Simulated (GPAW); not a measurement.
# Screening of a field by Cl-GeGe-Cl chair monolayer, part 2 of 2

Aim: the dipole that a field along the normal induces in Cl-GeGe-Cl chair monolayer.

GPAW 26.7.0; GPAW, PAW setups; layer in a repeated cell with vacuum, relaxation of atoms and in-plane cell (the session's first sound run).

So far. Step 5 (Field on): The dipole is now -0.0487 e Å, against 0.0016 in the run without a field. Step 8 (In a field): The dipole is now 0.0487 e Å, against 0.0016 in the run without a field.

**9. Field on**

Level of this step: GPAW, PAW setups; slab in vacuum (GPAW).

Contents of run.py:

```python
import json
import numpy as np
from ase import Atoms
from gpaw import GPAW, PW
from gpaw.external import ConstantElectricField

slab = Atoms(
    ['Cl', 'Ge', 'Ge', 'Cl'],
    positions=[
        [2.11346, 1.22020, 8.00000],
        [2.11346, 1.22020, 10.19066],
        [-0.00000, 2.44041, 10.87006],
        [-0.00000, 2.44041, 13.06072]],
    cell=[[4.22691, -0.0, 0.0], [-2.11346, 3.66061, 0.0], [0.0, 0.0, 21.0607]],
    pbc=[True, True, False])

slab.calc = GPAW(mode=PW(400), xc='PBE', kpts={'size': (9, 9, 1), 'gamma': True},
                 occupations={'name': 'fermi-dirac', 'width': 0.05}, nbands='200%',
                 convergence={'density': 1e-05}, maxiter=200,
                 poissonsolver={'dipolelayer': 'xy'},
                 external=ConstantElectricField(0.2, [0, 0, 1]),
                 symmetry={'tolerance': 1e-3}, txt='slab.txt')
result = {}
energy = slab.get_potential_energy()
fermi = slab.calc.get_fermi_level()
v = slab.calc.get_electrostatic_potential().mean((0, 1)) - fermi
n = slab.calc.get_pseudo_density().mean((0, 1))
L = slab.cell[2, 2]
z = np.arange(len(v)) * L / len(v)
low, high = slab.positions[:, 2].min(), slab.positions[:, 2].max()
below, above = np.interp([low - 5.8, high + 5.8], z, v)
slopes = [np.interp(x, z, np.gradient(v, z)) for x in (low - 5.8, high + 5.8)]
eps = np.array([[slab.calc.get_eigenvalues(k, s) for k in range(len(slab.calc.get_ibz_k_points()))]
                for s in range(slab.calc.get_number_of_spins())]) - fermi
top, bottom = eps[eps < 0].max(), eps[eps > 0].min()
dipole = slab.get_dipole_moment()[2]
print(f'energy {energy:.4f} eV, Fermi level {fermi:.4f} eV, dipole {dipole:.5f} e A')
print(f'potential 5.8 A off the faces, from the Fermi level: lower {below:.4f} eV, upper {above:.4f} eV')
print(f'slope of the potential there: lower {slopes[0]:.5f}, upper {slopes[1]:.5f} eV/A')
print(f'nearest levels on the mesh: {top:.4f} and {bottom:.4f} eV')
print('magnetic moment', round(slab.get_magnetic_moment(), 3))
result.update(energy=energy, fermi=fermi, dipole=dipole, below=below, above=above, slopes=slopes, edges=[top, bottom],
              z=z.tolist(), v=v.tolist(), n=n.tolist(), positions=slab.positions.tolist(),
              forces=slab.get_forces(apply_constraint=False).tolist(), moments=slab.get_magnetic_moments().tolist())
json.dump(result, open('result.json', 'w'))
```

Started as:

```console
$ OMP_NUM_THREADS=1 OPENBLAS_NUM_THREADS=1 python run.py
```

What it wrote:

```text
energy -14.8205 eV, Fermi level -3.3680 eV, dipole 0.09735 e A
potential 5.8 A off the faces, from the Fermi level: lower 6.8041 eV, upper 5.6656 eV
slope of the potential there: lower -0.00015, upper 0.00015 eV/A
nearest levels on the mesh: -0.0247 and 1.1828 eV
magnetic moment 0.0
```

It took 45 s on 1 thread of Intel Xeon Platinum 8488C (Sapphire Rapids), shared host; peak memory 0.33 GiB.

The dipole is now 0.0974 e Å, against 0.0016 in the run without a field.

**10. In a field**

run.py: that of step 9 with these lines changed.

```diff
@@ -20,3 +20,3 @@
                  poissonsolver={'dipolelayer': 'xy'},
-                 external=ConstantElectricField(0.2, [0, 0, 1]),
+                 external=ConstantElectricField(0.3, [0, 0, 1]),
                  symmetry={'tolerance': 1e-3}, txt='slab.txt')
```

What it wrote:

```text
energy -14.8327 eV, Fermi level -3.3685 eV, dipole 0.14605 e A
potential 5.8 A off the faces, from the Fermi level: lower 7.0898 eV, upper 5.3819 eV
slope of the potential there: lower -0.00015, upper 0.00015 eV/A
nearest levels on the mesh: -0.0246 and 1.1823 eV
magnetic moment 0.0
```

It took 45 s on 1 thread; peak memory 0.33 GiB.

The dipole is now 0.146 e Å, against 0.0016 in the run without a field.

**11. The series**

The members are put on one axis.

This step: induced dipole against applied field (GPAW 26.7.0).

Dipole along the normal against field:

```tsv
field (V/Å)	dipole along the normal (e·Å)
-0.200	-0.0974
-0.100	-0.0487
-0.050	-0.0243
0.000	0.00161
0.050	0.0243
0.100	0.0487
0.200	0.0974
0.300	0.146
```

**12. A changed run**

One more run, with changed settings.

This step: GPAW, PAW setups; slab in vacuum (GPAW 26.7.0).

run.py: that of step 10 with these lines changed.

```diff
@@ -4,3 +4,2 @@
 from gpaw import GPAW, PW
-from gpaw.external import ConstantElectricField
 
@@ -17,6 +16,5 @@
 slab.calc = GPAW(mode=PW(400), xc='PBE', kpts={'size': (9, 9, 1), 'gamma': True},
-                 occupations={'name': 'fermi-dirac', 'width': 0.05}, nbands='200%',
-                 convergence={'density': 1e-05}, maxiter=200,
+                 occupations={'name': 'fermi-dirac', 'width': 1.0}, nbands='200%',
+                 convergence={'density': 1e-05}, maxiter=100,
                  poissonsolver={'dipolelayer': 'xy'},
-                 external=ConstantElectricField(0.3, [0, 0, 1]),
                  symmetry={'tolerance': 1e-3}, txt='slab.txt')
```

What it wrote:

```text
energy -14.1390 eV, Fermi level -2.6674 eV, dipole 0.00161 e A
potential 5.8 A off the faces, from the Fermi level: lower 5.6143 eV, upper 5.6110 eV
slope of the potential there: lower -0.01971, upper 0.01971 eV/A
nearest levels on the mesh: -0.6223 and 0.6646 eV
magnetic moment 0.0
```

Wall time 27 s (1 thread); peak memory 0.22 GiB.

The run finished. A setting was moved off its sound value on purpose, so it serves as a test and not as the result.

The fault put into the input: a smearing of electronvolts (width = 1.0).

The two runs compared:

```tsv
quantity	this run	sound run	difference
upper work function (eV)	5.6110	6.2324	-0.621
lower work function (eV)	5.6143	6.2357	-0.621
```

One result that differs is the upper work function, 5.61 eV against 6.23 eV.

**13. Results**

| Quantity | Value |
| --- | --- |
| work function, both faces | 6.23 eV |
| dipole along the normal | 0.0016 e Å, near the numerical noise |
| induced dipole per field | 0.487 e Å per V/Å |
| out-of-plane polarisability per area, α/(ε0 A) | 5.69 Å |

What this shows: The field induces 0.487 e Å per V/Å, a polarisable thickness α/(ε0 A) of 5.69 Å beside 5.06 Å between the outermost nuclei. A perfect conductor would give the distance between its two image planes; a dielectric of thickness t gives t(1 - 1/ε). The induced dipole is linear in the field over this range. The starting lattice was a guess from atomic radii; the relaxation moved it by 7 %. The small printed dipole stands for a step of -19 meV from the lower to the upper face, and the probes find -3.3 meV; values this small are near the numerical noise of both. A level lies at the Fermi level, so the layer came out without a gap at this level of theory, however far the next level lies. The layer's cell and atoms come from the relaxation; spin-orbit coupling and temperature are left out.

[Logs are printed without paths, hosts, clocks, repeated set-up lines and the standing remarks that a program may print on its own settings, such as how far it seeks lower states.]

[Hosts, paths, dates, database ids (printed as entryN), source tags and the programs' standing remarks are cut or masked in the printed files.]
